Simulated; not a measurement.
**H-type WSSe bilayer (3R stacking) in a perpendicular field**

What dipole does a perpendicular field induce in the H-type WSSe bilayer (3R stacking), and does the gap follow? A positive field points along +c.

Main program and level: unnamed code; plane-wave DFT, PBE-D3(BJ), built-in PAW.

Most raw output is cut from this account.

## (1) The starting structure

The cell holds 6 atoms: 2 Se, 2 W and 2 S. Its edges and angles: a = 3.250 Å, b = 3.250 Å, c = 51.560 Å, α = 90.0°, β = 90.0°, γ = 120.0°. Regions: layer 1: 2H-WSSe, 3 atoms (1 Se, 1 W and 1 S); layer 2: 2H-WSSe, 3 atoms (1 Se, 1 W and 1 S). Vacuum lies along c.

## (2) Relaxing the slab

The starting cell is a guess, so the in-plane lattice and the atoms are relaxed first, with the slab cut off from its images along the normal.

File input.yaml:

```yaml
crystal:
  lattice:
    - [3.25, 0.0, 0.0]
    - [-1.625, 2.8145825623, 0.0]
    - [0.0, 0.0, 51.5596256159]
  atoms:
    - { symbol: Se, position: [0.3333333333, 0.6666666667, 0.400507175] }
    - { symbol: W, position: [0.0, 0.0, 0.4375656275] }
    - { symbol: S, position: [0.3333333333, 0.6666666667, 0.4704225936] }
    - { symbol: Se, position: [0.6666666667, 0.3333333333, 0.5295774064] }
    - { symbol: W, position: [0.3333333333, 0.6666666667, 0.5666358588] }
    - { symbol: S, position: [0.6666666667, 0.3333333333, 0.599492825] }
  periodic: [true, true, false]
kpoints:
  mp_grid: { grid: [12, 12, 1] }
hamiltonian:
  xc: pbe
  dispersion: d3bj
scf:
  occupations: { method: fermi_dirac, width: 0.05 }
  convergence: { dr2_threshold: 1.0e-09 }
relax:
  f_tol: 0.004
  max_steps: 90
  cell: {}
output:
  write_potential: true
  write_density: true
  volumetric_format: npy
```

The run is started by

```bash
$ dft run input.yaml --threads 4 --pin off --max-ram 8192MiB --backend cpu --events-out ev --progress --plain --runs-dir out
```

Wall time 1.8 min (4 threads of Arm Neoverse V1, shared host); peak memory 1 GiB.

Relaxation path:

| step | energy less that of the first step (eV) | largest force component (eV/Å) | volume (Å³) |
| --- | --- | --- | --- |
| 1 | 0.0000 | 2.7017 | 471.64 |
| 2 | -1.0157 | 0.9127 | 465.08 |
| 3 | -1.0745 | 0.0675 | 461.67 |
| 4 | -1.0735 | 0.0440 | 463.30 |
| 5 | -1.0771 | 0.0082 | 462.76 |
| 6 | -1.0773 | 0.0045 | 463.03 |
| 7 | -1.0773 | 0.0039 | 463.04 |
| 8* | -1.0769 | 0.0040 | 463.04 |

Relaxation steps marked * repeat the geometry before them on a plane-wave basis chosen anew for their cell, so energy and pressure can jump there. Relaxation step 4 was tried and not accepted.

Forces are held to the 6 operations that the run works with; a distortion that breaks them can't arise in this run.

| cell as run | before | after | change |
| --- | --- | --- | --- |
| a (Å) | 3.250 | 3.220 | -0.9 % |
| b (Å) | 3.250 | 3.220 | -0.9 % |

The atoms that moved most (Å, along periodic axes as changes of fractional coordinates times the final cell, across vacuum about the mean position):

| atom | dx | dy | dz | length |
| --- | --- | --- | --- | --- |
| Se1 | 0.000 | 0.000 | 0.405 | 0.405 |
| S6 | 0.000 | 0.000 | -0.391 | 0.391 |
| W5 | 0.000 | 0.000 | -0.239 | 0.239 |
| W2 | 0.000 | 0.000 | 0.212 | 0.212 |
| S3 | 0.000 | 0.000 | 0.057 | 0.057 |
| Se4 | 0.000 | 0.000 | -0.044 | 0.044 |

The relaxed structure:

```cif
data_structure
_symmetry_space_group_name_H-M 'P 1'
_symmetry_Int_Tables_number 1
_cell_length_a 3.2202
_cell_length_b 3.2202
_cell_length_c 51.5596
_cell_angle_alpha 90.000
_cell_angle_beta 90.000
_cell_angle_gamma 120.000
_cell_volume 463.04
loop_
_atom_site_label
_atom_site_type_symbol
_atom_site_fract_x
_atom_site_fract_y
_atom_site_fract_z
_atom_site_occupancy
Se1 Se 0.33333 0.66667 0.40835 1
W2 W 0.00000 0.00000 0.44168 1
S3 S 0.33333 0.66667 0.47153 1
Se4 Se 0.66667 0.33333 0.52872 1
W5 W 0.33333 0.66667 0.56200 1
S6 S 0.66667 0.33333 0.59192 1
```

The lattice constant a goes from 3.250 to 3.220 Å.

## (3) Atoms held, field 0, start network

A sawtooth potential applies the field, turning back in the middle of the vacuum. With the dipole correction the typed value is the field outside the slab. The induced dipole is small, so the SCF threshold is tight.

The cell differs from the one that the last finished run ended in (c 51.560 → 27.464 Å).

File input.yaml:

```yaml
crystal:
  lattice:
    - [3.2202362259, 0.0, 0.0]
    - [-1.6101181129, 2.7888063778, 0.0]
    - [0.0, 0.0, 27.4644457362]
  atoms:
    - { symbol: Se, position: [0.3333333333, 0.6666666667, 0.3276964002] }
    - { symbol: W, position: [0.0, 0.0, 0.3902609338] }
    - { symbol: S, position: [0.3333333333, 0.6666666667, 0.4463001129] }
    - { symbol: Se, position: [0.6666666667, 0.3333333333, 0.5536599135] }
    - { symbol: W, position: [0.3333333333, 0.6666666667, 0.6161501713] }
    - { symbol: S, position: [0.6666666667, 0.3333333333, 0.6723035998] }
kpoints:
  mp_grid: { grid: [18, 18, 1] }
  band_path:
    path: [[0, 0, 0], [0.5, 0, 0], [0.33333333, 0.33333333, 0], [0, 0, 0]]
    npoints: 16
hamiltonian:
  xc: pbe
  dispersion: d3bj
scf:
  occupations: { method: fermi_dirac, width: 0.02585 }
  convergence: { dr2_threshold: 1.0e-10 }
efield:
  axis: 3
  dipole_correction: true
  ramp_position: 0.97
  ramp_width: 0.06
  amplitude: 0
output:
  dos: { projected: true, e_range: [-6, 5] }
  write_potential: true
  write_density: true
  volumetric_format: npy
  elf: true
```

Wall time 21 s (4 threads); peak memory 0.83 GiB; 82 s of CPU time.

This step gave:

| Item | Value |
| --- | --- |
| gap on the k-mesh | 1.065 eV |
| dipole along the normal | -0.06477 e·Å |
| gap along the path | 1.065 eV |
| smallest direct gap along the path | 1.247 eV |
| step between the vacuum levels | 1.305 eV |
| ionisation energy, upper face | 5.623 eV |
| electron affinity, upper face | 4.558 eV |
| ionisation energy, lower face | 4.318 eV |
| gap, the smaller of path and mesh | 1.065 eV |

Running mean over a fixed 2.7 Å (it still follows the layers) of the planar mean; the ramp of the sawtooth is left out. Electron's electrostatic potential energy less the Fermi level against z:

| z (Å) | electron's electrostatic potential energy less the Fermi level (eV) |
| --- | --- |
| 3.5 | 3.81 |
| 4.0 | 3.81 |
| 4.5 | 3.81 |
| 5.0 | 3.81 |
| 5.5 | 3.80 |
| 6.0 | 3.76 |
| 6.5 | 3.58 |
| 7.0 | 2.78 |
| 7.5 | 1.09 |
| 8.0 | -0.802 |
| 8.5 | -2.75 |
| 9.0 | -5.33 |
| 9.5 | -8.79 |
| 10.0 | -10.8 |
| 10.5 | -11.2 |
| 11.0 | -11.6 |
| 11.5 | -11.3 |
| 12.0 | -8.39 |
| 12.5 | -4.69 |
| 13.0 | -2.46 |
| 13.5 | -1.47 |
| 14.0 | -1.02 |
| 14.5 | -1.72 |
| 15.0 | -3.60 |
| 15.5 | -6.87 |
| 16.0 | -9.69 |
| 16.5 | -10.5 |
| 17.0 | -10.9 |
| 17.5 | -11.0 |
| 18.0 | -9.24 |
| 18.5 | -5.44 |
| 19.0 | -2.24 |
| 19.5 | 0.131 |
| 20.0 | 2.58 |
| 20.5 | 4.40 |
| 21.0 | 4.97 |
| 21.5 | 5.08 |
| 22.0 | 5.11 |
| 22.5 | 5.11 |
| 23.0 | 5.11 |
| 23.5 | 5.11 |
| 24.0 | 5.11 |

The density of states has structure finer than the step of the table below, so its rows give means over 0.25 eV, whole bins alone (the curve runs from -6 to 2.24 eV). Peaks (eV: height): -5.420: 14.5, -4.950: 15.4, -4.590: 9.81, -4.070: 11.1, 1.440: 9.43, 1.860: 10.4, 2.050: 11.3.

Table of density of states by energy, zero at the Fermi level of the run, which the smearing sets inside the gap; means over each step:

| energy (eV) | density of states (states/eV a cell) |
| --- | --- |
| -5.75 | 3.90 |
| -5.50 | 4.34 |
| -5.25 | 2.50 |
| -5.00 | 6.72 |
| -4.75 | 4.21 |
| -4.50 | 5.20 |
| -4.25 | 3.65 |
| -4.00 | 6.33 |
| -3.75 | 4.31 |
| -3.50 | 3.83 |
| -3.25 | 5.78 |
| -3.00 | 5.01 |
| -2.75 | 5.96 |
| -2.50 | 5.23 |
| -2.25 | 3.92 |
| -2.00 | 4.94 |
| -1.75 | 3.35 |
| -1.50 | 3.72 |
| -1.25 | 4.01 |
| -1.00 | 1.51 |
| -0.75 | 0.774 |
| -0.50 | 0.147 |
| -0.25 | 0 |
| 0.00 | 0 |
| 0.25 | 0 |
| 0.50 | 0.365 |
| 0.75 | 2.76 |
| 1.00 | 2.50 |
| 1.25 | 4.40 |
| 1.50 | 6.89 |
| 1.75 | 5.86 |
| 2.00 | 7.20 |

Projected DOS per atom over height of the atomic layer and energy from the Fermi level. Layers: Se W S Se W S from below.

Values in states/eV, 22 rows by 6 columns, each cell a mean:
```
0.47 1.51 0.50 0.69 2.84 0.76
0.48 2.41 0.67 0.43 1.58 0.30
0.70 2.53 0.49 0.41 1.14 0.20
0.56 1.57 0.24 0.06 0.15 0.03
0.27 0.63 0.12 0.03 0.07 0.01
0.00 0.00 0.00 0.00 0.00 0.00
0.00 0.00 0.00 0.00 0.00 0.00
0.00 0.02 0.02 0.03 0.15 0.03
0.00 0.02 0.02 0.16 0.87 0.19
0.06 0.50 0.18 0.48 1.78 0.73
0.30 1.21 0.41 0.33 0.59 0.35
0.33 1.32 0.47 1.01 0.77 0.51
0.75 0.65 0.41 1.20 0.85 0.87
1.25 0.96 0.59 1.26 0.64 1.02
1.34 0.75 1.12 0.53 0.87 0.83
0.70 0.54 0.65 0.46 0.71 0.68
0.57 0.82 0.77 0.91 1.13 1.34
0.59 0.94 0.86 0.51 0.48 0.58
0.90 0.86 1.19 0.55 0.65 0.75
0.53 0.51 0.47 1.03 1.03 1.27
0.88 0.96 1.05 0.40 0.33 0.34
0.76 0.64 0.86 0.66 0.65 0.81
```
Columns: height of the atomic layer (Å) from 9 to 18.5 (not evenly spaced); rows upwards: energy from the Fermi level (eV) from -5.96 to 2.23.

The electronic bands at the labelled points (eV, zero at the Fermi level of the run, which the smearing sets inside the gap):

| point | band 33 | band 34 | band 35 | band 36 | band 37 | band 38 | band 39 | band 40 |
| --- | --- | --- | --- | --- | --- | --- | --- | --- |
| Γ | -1.88 | -1.88 | -1.19 | -0.51 | 1.72 | 1.72 | 1.99 | 1.99 |
| halfway | -2.42 | -2.22 | -1.97 | -1.50 | 0.80 | 1.30 | 1.45 | 1.89 |
| M | -2.20 | -2.15 | -1.62 | -1.59 | 1.52 | 1.81 | 2.09 | 2.28 |
| halfway | -3.32 | -2.87 | -1.57 | -1.02 | 1.19 | 1.76 | 2.09 | 2.36 |
| K | -3.48 | -3.07 | -1.22 | -0.66 | 0.58 | 1.16 | 1.79 | 2.34 |
| halfway | -2.61 | -2.10 | -1.94 | -1.37 | 0.56 | 1.14 | 1.42 | 1.80 |
| Γ | -1.88 | -1.88 | -1.19 | -0.51 | 1.72 | 1.72 | 1.99 | 1.99 |

Electrostatic potential energy in the ca plane at fractional y = 0.667, with atoms of Se and S and W within 0.2 Å of it. With pseudopotentials it is smooth inside the atoms' cores, unlike the true potential.

Ten even steps from '0' (-41 eV) to '9' (8 eV), each cell a mean:
```
99999999999999999876567899999998668888888778
99999999999999999876557899999997667888888778
99999999999999877887678878999998878876678889
99999999999997555578887433699999988520147899
99999999999986576468885121389999997300016899
99999999999985677568985122289999997200016899
99999999999997555578887322589999998510037899
99999999999998766787778777899998888765578889
```
Columns run along c (16.0 Å, from fractional 0.13 to 0.71 of the cell; values clipped at the 3rd and 97th percentile), rows up along a (3.2 Å). Atoms in or near the plane, at fractional coordinates: Se at (0.33, 0.33), S at (0.45, 0.33), W at (0.62, 0.33).

Valence density in the ca plane at fractional y = 0.667, with atoms of Se and S and W within 0.2 Å of it. It is the smooth field of the valence electrons, not physical close to the nuclei.

Ten steps, logarithmic in the rise over the least value, from '0' (0 e/Å³) to '9' (25 e/Å³), each cell a mean:
```
00000000000000000001111232211100000122211111
00000000000000000001111232211100000122211111
00000000000000000012222222222211000112222222
00000000000000000135542111233332100011124554
00000000000000001258963211233232100001135666
00000000000000001259973211232233100001135666
00000000000000000135642111233332100011124554
00000000000000000112222222222211000112222332
```
Columns run along c (16.0 Å, from fractional 0.07 to 0.65 of the cell), rows up along a (3.2 Å). Atoms in or near the plane, at fractional coordinates: Se at (0.33, 0.33), S at (0.45, 0.33), W at (0.62, 0.33).

ELF in the ca plane at fractional y = 0.667, with atoms of Se and S and W within 0.2 Å of it. It is the smooth field of the valence electrons, not physical close to the nuclei.

Ten even steps from '0' (0.00) to '9' (0.92), each cell a mean:
```
00000000000012234312321233100267776533357888
00000000000001233212321222100367776533357788
00000000001356777632224677630146666323235776
00000000014789877763237888983013443356633443
00000000136899733663247525995001222563563220
00000000136899733663247514996000122562563210
00000000024799877763237878983012343367642332
00000000001367777642224788741135665323325665
```
Columns run along c (16.0 Å, from fractional 0.13 to 0.71 of the cell), rows up along a (3.2 Å). Atoms in or near the plane, at fractional coordinates: Se at (0.33, 0.33), S at (0.45, 0.33), W at (0.62, 0.33).

The gap is 1.06 eV, with the valence edge 5.62 eV and the conduction edge 4.56 eV under the upper vacuum level. Spin-orbit coupling, left out in this run, matters for the bands of elements this heavy.

## (4) Atoms held, field 0.05 V/Å

input.yaml: that of step 3 with these lines changed.

```diff
@@ -28,5 +28,4 @@
   ramp_width: 0.06
-  amplitude: 0
+  amplitude: 0.05
 output:
-  dos: { projected: true, e_range: [-6, 5] }
   write_potential: true
@@ -34,2 +33 @@
   volumetric_format: npy
-  elf: true
```

Wall time 22 s (4 threads); peak memory 0.81 GiB.

The dipole is -0.0381 e·Å, 0.0267 e·Å from its value without field, and the gap 1.035 eV.

## (5) Single point, field -0.05 V/Å

input.yaml: that of step 4 with these lines changed.

```diff
@@ -28,3 +28,3 @@
   ramp_width: 0.06
-  amplitude: 0.05
+  amplitude: -0.05
 output:
```

It took 22 s on 4 threads; peak memory 0.81 GiB.

The dipole is -0.0914 e·Å, -0.0267 e·Å from its value without field, and the gap 1.093 eV.

## (6) Single point, field 0.1 V/Å

input.yaml: that of step 5 with these lines changed.

```diff
@@ -26,5 +26,5 @@
   dipole_correction: true
-  ramp_position: 0.97
-  ramp_width: 0.06
-  amplitude: -0.05
+  ramp_position: 0.9545
+  ramp_width: 0.0856
+  amplitude: 0.1
 output:
```

Wall time 22 s (4 threads); peak memory 0.81 GiB.

The dipole is -0.0114 e·Å, 0.0534 e·Å from its value without field, and the gap 1.004 eV.

## (7) Atoms held, field -0.1 V/Å

input.yaml: that of step 6 with these lines changed.

```diff
@@ -28,3 +28,3 @@
   ramp_width: 0.0856
-  amplitude: 0.1
+  amplitude: -0.1
 output:
```

It took 23 s on 4 threads; peak memory 0.81 GiB.

The dipole is -0.118 e·Å, -0.0533 e·Å from its value without field, and the gap 1.120 eV.

## (8) Atoms held, field 0.2 V/Å

input.yaml: that of step 7 with these lines changed.

```diff
@@ -28,3 +28,3 @@
   ramp_width: 0.0856
-  amplitude: -0.1
+  amplitude: 0.2
 output:
```

It took 23 s on 4 threads; peak memory 0.8 GiB; 91 s of CPU time.

The dipole is 0.0420 e·Å, 0.107 e·Å from its value without field, and the gap 0.939 eV.

## (9) Atoms held, field -0.2 V/Å

input.yaml: that of step 8 with these lines changed.

```diff
@@ -28,3 +28,3 @@
   ramp_width: 0.0856
-  amplitude: 0.2
+  amplitude: -0.2
 output:
```

Elapsed: 23 s, on 4 threads; peak memory 0.81 GiB.

The dipole is -0.171 e·Å, -0.107 e·Å from its value without field, and the gap 1.169 eV.

## (10) Single point, field 0.3 V/Å

input.yaml: that of step 9 with these lines changed.

```diff
@@ -26,5 +26,5 @@
   dipole_correction: true
-  ramp_position: 0.9545
-  ramp_width: 0.0856
-  amplitude: -0.2
+  ramp_position: 0.9519
+  ramp_width: 0.0908
+  amplitude: 0.3
 output:
```

The job ended after 24 s (4 threads; peak memory 0.81 GiB).

The dipole is 0.0955 e·Å, 0.160 e·Å from its value without field, and the gap 0.869 eV.

## (11) Atoms held, field -0.3 V/Å

input.yaml: that of step 10 with these lines changed.

```diff
@@ -28,3 +28,3 @@
   ramp_width: 0.0908
-  amplitude: 0.3
+  amplitude: -0.3
 output:
```

It took 22 s on 4 threads; peak memory 0.81 GiB; 87 s of CPU time.

The dipole is -0.225 e·Å, -0.160 e·Å from its value without field, and the gap 1.209 eV.

## (12) Single point, field 0.4 V/Å

input.yaml: that of step 11 with these lines changed.

```diff
@@ -26,5 +26,5 @@
   dipole_correction: true
-  ramp_position: 0.9519
-  ramp_width: 0.0908
-  amplitude: -0.3
+  ramp_position: 0.9181
+  ramp_width: 0.1584
+  amplitude: 0.4
 output:
```

It took 24 s on 4 threads; peak memory 0.81 GiB; 96 s of CPU time.

The dipole is 0.149 e·Å, 0.214 e·Å from its value without field, and the gap 0.797 eV.

## (13) Single point, field -0.4 V/Å

input.yaml: that of step 12 with these lines changed.

```diff
@@ -28,3 +28,3 @@
   ramp_width: 0.1584
-  amplitude: 0.4
+  amplitude: -0.4
 output:
```

Run time: 22 s. Hardware: 4 threads; peak memory 0.8 GiB; 87 s of CPU time.

The dipole is -0.278 e·Å, -0.213 e·Å from its value without field, and the gap 1.240 eV.

## (14) Response, atoms held

This step: plane-wave DFT, PBE-D3(BJ), built-in PAW; response to a field along the normal, atoms held.

The dipoles give the slope, and the difference of two potentials shows where the field is screened.

Numbers from this step:

```yaml
equivalent_conductor_thickness_p_eps_0ae: 10.75 Å
distance_between_the_outer_atoms: 9.464 Å
```

Table of dipole of the cell by applied field:

| applied field (V/Å) | dipole of the cell (e·Å) |
| --- | --- |
| -0.400 | -0.278 |
| -0.300 | -0.225 |
| -0.200 | -0.171 |
| -0.100 | -0.118 |
| -0.050 | -0.0914 |
| 0.000 | -0.0648 |
| 0.050 | -0.0381 |
| 0.100 | -0.0114 |
| 0.200 | 0.0420 |
| 0.300 | 0.0955 |
| 0.400 | 0.149 |

Local field over the applied field, running mean. From the potentials at -0.05 and 0.05 V/Å; running mean over 2.8 Å. The local field over applied field by z:

z (Å), local field over applied field and a bar:
```
        5      0.994 ##############################
        6      0.953 #############################
        7      0.764 #######################
        8      0.448 #############
        9      0.159 ####
       10      0.048 
       11      0.044 
       12      0.112 ##
       13      0.223 ######
       14      0.238 ######
       15      0.144 ###
       16      0.054 
       17      0.040 
       18      0.111 ##
       19      0.347 ##########
       20      0.669 ####################
       21      0.916 ###########################
       22      0.988 ##############################
       23      0.999 ##############################
```

Electrons, planar mean, per unit field. The induced electron density by z:

| z (Å) | induced electron density (e/Å³ per V/Å) |
| --- | --- |
| 5 | 2.2e-5 |
| 6 | 1.9e-4 |
| 7 | 0.00127 |
| 8 | 0.00356 |
| 9 | 8.4e-4 |
| 10 | -8.1e-4 |
| 11 | 3.4e-4 |
| 12 | -7.4e-4 |
| 13 | -0.00198 |
| 14 | 0.00148 |
| 15 | 8.1e-4 |
| 16 | -3.5e-4 |
| 17 | 1.9e-4 |
| 18 | -4.9e-4 |
| 19 | -0.00228 |
| 20 | -0.00217 |
| 21 | -3.5e-4 |
| 22 | -4.1e-5 |
| 23 | -4.3e-6 |

The smaller of the gaps on the path and on the k-mesh, counted as 0 under 0.03 eV. Table of gap by applied field:

| applied field (V/Å) | gap (eV) |
| --- | --- |
| -0.400 | 1.24 |
| -0.300 | 1.21 |
| -0.200 | 1.17 |
| -0.100 | 1.12 |
| -0.050 | 1.09 |
| 0.000 | 1.06 |
| 0.050 | 1.04 |
| 0.100 | 1.00 |
| 0.200 | 0.939 |
| 0.300 | 0.869 |
| 0.400 | 0.797 |

By hand: between -0.05 and 0.05 V/Å the dipole changes by 0.05335 e·Å, a slope of 0.5335 e·Å²/V. A perfect conductor of thickness t has p = ε₀AEt, so t = 180.95 × 0.5335 / 8.981 = 10.75 Å (e/ε₀ = 180.95 V·Å, A in Å²).

The induced dipole is that of a conductor 10.75 Å thick.

## (15) What came out

| Quantity | Value |
| --- | --- |
| gap without field | 1.06 eV |
| ionisation energy, upper face | 5.62 eV |
| electron affinity, upper face | 4.56 eV |
| step between the vacuum levels | 1.30 eV |
| equivalent conductor thickness, atoms held | 10.7 Å |

The induced dipole equals that of a perfect conductor 10.75 Å thick, while the outer atoms lie 9.46 Å apart; an out-of-plane ε follows only once a thickness t is chosen, by 1 − 1/ε = 10.75 Å / t. The two faces differ: the vacuum level above lies 1.30 eV higher than the one below. The gap goes from 1.06 eV to 1.24 eV at -0.4 V/Å. With the field reversed the gap is 0.80 eV at 0.4 V/Å. Semilocal functionals give gaps that are too small, and excitons are not included. Spin-orbit coupling is left out, which matters for the bands of elements this heavy.

[Logs are printed without paths, hosts, clocks, repeated set-up lines and the standing remarks that a program may print on its own settings, such as how far it seeks lower states.]

[Hosts, paths, dates, database ids (printed as entryN), source tags and the programs' standing remarks are cut or masked in the printed files.]

[Maps of the electrostatic potential energy from the program leave out the sawtooth potential of an applied field or a dipole correction, so their vacuum need not be flat; planar profiles and work functions include it.]
